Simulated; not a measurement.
## Predicting a coupling of 1 ML Fe on Ag(111), fcc site, 2 substrate layers, relaxed from a short series in in-plane strain

How does one exchange coupling of 1 ML Fe on Ag(111), fcc site, 2 substrate layers, relaxed follow strain? One row of the series is withheld as a test of the fit.

Main program and level: unnamed code; PBEsol; plane-wave spin-polarised DFT, collinear, PAW, exchange couplings from one run's states; PAW set soft_1.

## 1. The structure

The cell holds 3 atoms: 2 Ag and 1 Fe. Cell: a = 2.889 Å, b = 2.889 Å, c = 18.488 Å, α = 90.0°, β = 90.0°, γ = 120.0°. Relaxed from a cell built as: pseudomorphic film on a typed substrate lattice, hard-sphere layer spacings, unrelaxed, 14 A of vacuum. Vacuum lies along c.

## 2. The reference run

input.yaml reads:

```yaml
crystal:
  lattice:
    - [2.88888512, -2.9e-07, 0.0]
    - [-1.44444231, 2.50184804, 0.0]
    - [0.0, 0.0, 18.487643]
  atoms:
    - { symbol: Ag, position: [0.0, 0.0, 0.38055541] }
    - { symbol: Ag, position: [0.66666667, 0.33333333, 0.50555613] }
    - { symbol: Fe, position: [0.33333333, 0.66666667, 0.62010546], spin: 3.1 }
magnetization:
  spin_polarized: true
kpoints:
  mp_grid: { grid: [14, 14, 1] }
  band_path:
    path:
      - [0.0, 0.0, 0.0]
      - [0.5000000005, -1.0e-09, 0.0]
      - [0.3333333337, 0.333333332, 0.0]
      - [0.0, 0.0, 0.0]
    npoints: 11
hamiltonian:
  xc: pbesol
  pseudopotentials: { kind: paw, paw: { folder: soft_1 }, xc_functional: pbe }
scf:
  occupations: { method: fermi_dirac, width: 0.1 }
  lower_state_search: "off"
output:
  write_bands: true
  eigenstates:
    nscf_kmesh: { grid: [26, 26, 1] }
    top_band: c40
    exchange_couplings: { magnetic: [{ species: Fe }] }
checkpoint:
  read: ground.run
```

Started as:

```bash
$ dft run input.yaml --threads 4 --pin off --max-ram 8192MiB --backend cpu --events-out ev --progress --plain --runs-dir out
```

Numbers of over 12 decimals in the logs are rounded to 6 here.

What it wrote:

```text
[...]
k-point 0 ↑: bands = [... 23 lower, -0.0939, -0.0939, 0.6424, 0.6424, 1.0335, 1.0335, 1.6909, 3.4432, ... 4 higher]
  k-point 1 ↑: bands = [... 23 lower, -0.0957, -0.0295, 0.6170, 0.6813, 0.9062, 1.0325, 1.9032, 3.7267, ... 4 higher]
  k-point 2 ↑: bands = [... 23 lower, -0.1020, 0.1119, 0.5532, 0.7313, 0.7922, 1.0318, 2.3903, 4.4421, ... 4 higher]
  k-point 23 ↓: bands = [... 23 lower, 2.7915, 2.9201, 3.1609, 3.7848, 6.2784, 6.4851, 7.5385, 8.0435, ... 4 higher]
[key lines of the parts left out:]
SCF converged after 3 iterations
Magnetization: 3.1728 μB (28.5864 up, 25.4136 down)
Free energy (F): -19491.115988 eV
Fermi energy:    3.080633 eV
```

Wall time 5 min (4 threads of Arm Neoverse V2, shared host); peak memory 2.1 GiB; 20 min of CPU time.

The state is ferromagnetic, the couplings are taken by the formula for constrained moments, and E = −Σ J_ij e_i·e_j over ordered pairs of unit vectors. The series follows the Fe–Fe pairs at 2.89 Å that are the strongest in this run. The other runs scale the plane of the sheet and the atoms with it by 1 + ε, without relaxing, and converge the same order anew.

## 3. The series

| strain ε (%) | J (meV) | mean-field temperature (K) | largest moment (μB) | cheapest rotation on the mesh | gap |
| --- | --- | --- | --- | --- | --- |
| -4 | 17.74 | 609 | 2.95 | not negative | none |
| -2 | ? | ? | ? | ? | ? |
| 0 | 16.58 | 618 | 3.09 | not negative | none |
| +2 | 15.42 | 586 | 3.14 | not negative | none |

The cheapest rotation is the lowest energy of a small turn of the moments; a negative one marks a state that is not the lowest by its couplings. Wanted: J at strain ε = -2 %.

## 4. The fit

J is a net of several terms, and no law is assured; as a first guess try a power of the distance, |J| ∝ d^(−n), a straight line of ln|J| against ln(1 + ε): ln|J| = a + b ln(1 + ε), with n = −b.

| x = ln(1 + ε) | y = ln\|J\| | x − x̄ | y − ȳ | fit |
| --- | --- | --- | --- | --- |
| -0.04082 | 2.876 | -0.0338 | 0.0693 | 2.881 |
| 0 | 2.808 | 0.00701 | 0.00164 | 2.791 |
| 0.01980 | 2.736 | 0.0268 | -0.0709 | 2.747 |

With x̄ = -0.007006 and ȳ = 2.807, least squares gives b = Σ(x − x̄)(y − ȳ)/Σ(x − x̄)² = -2.214 and a = ȳ − b x̄ = 2.791. At x = -0.02020 the line gives y = 2.836, so J = 17.0 meV.

## 5. What came out

| Property | Result |
| --- | --- |
| J predicted by the fit | 17.0 meV |
| J of the withheld run | 17.3 meV |
| mean-field temperature of the withheld run | 618 K |
| largest moment of the withheld run | 3.03 μB |
| its cheapest rotation and gap | not negative, none |

What this shows: The fit predicts 17.0 meV, and the withheld run gave 17.3 meV: a miss of 1.3 %. The line holds the rows used within 2 % of J. The mean exponent is n = 2.2; between neighbouring rows it runs from 1.7 to 3.7. In 4 of the 4 runs the program gave no Tyablikov temperature (low dimensional).

What this leaves open: Computed site moments are counted inside spheres whose size follows the cell. Atoms were strained with the cell and not relaxed. Temperatures are mean-field values for classical spins, which lie above the model's own transition. Against total energies, these couplings put the other orders at 107 meV («antiferro q=(0,1/2,0) +−», self-consistent 122) a magnetic atom above «ferro +» (free energies at a smearing of 0.1 eV; pairs out to 7.6 Å, the last 1 Å of which moves the sums by up to 3.5 meV; q in fractions of the reciprocal vectors of the smallest cell). The program's own search for lower states was off in the run that this rests on.

[Logs and program files are shortened in this print: banners, set-up blocks, solver, clock and traceback lines can be left out without a mark of their own.]

[Logs are printed without paths, hosts, clocks, repeated set-up lines and the standing remarks that a program may print on its own settings, such as how far it seeks lower states.]

[Hosts, paths, dates, database ids (printed as entryN), source tags and the programs' standing remarks are cut or masked in the printed files.]

[Where a cell is said to come from a database of computed structures, the database is the Materials Project.]
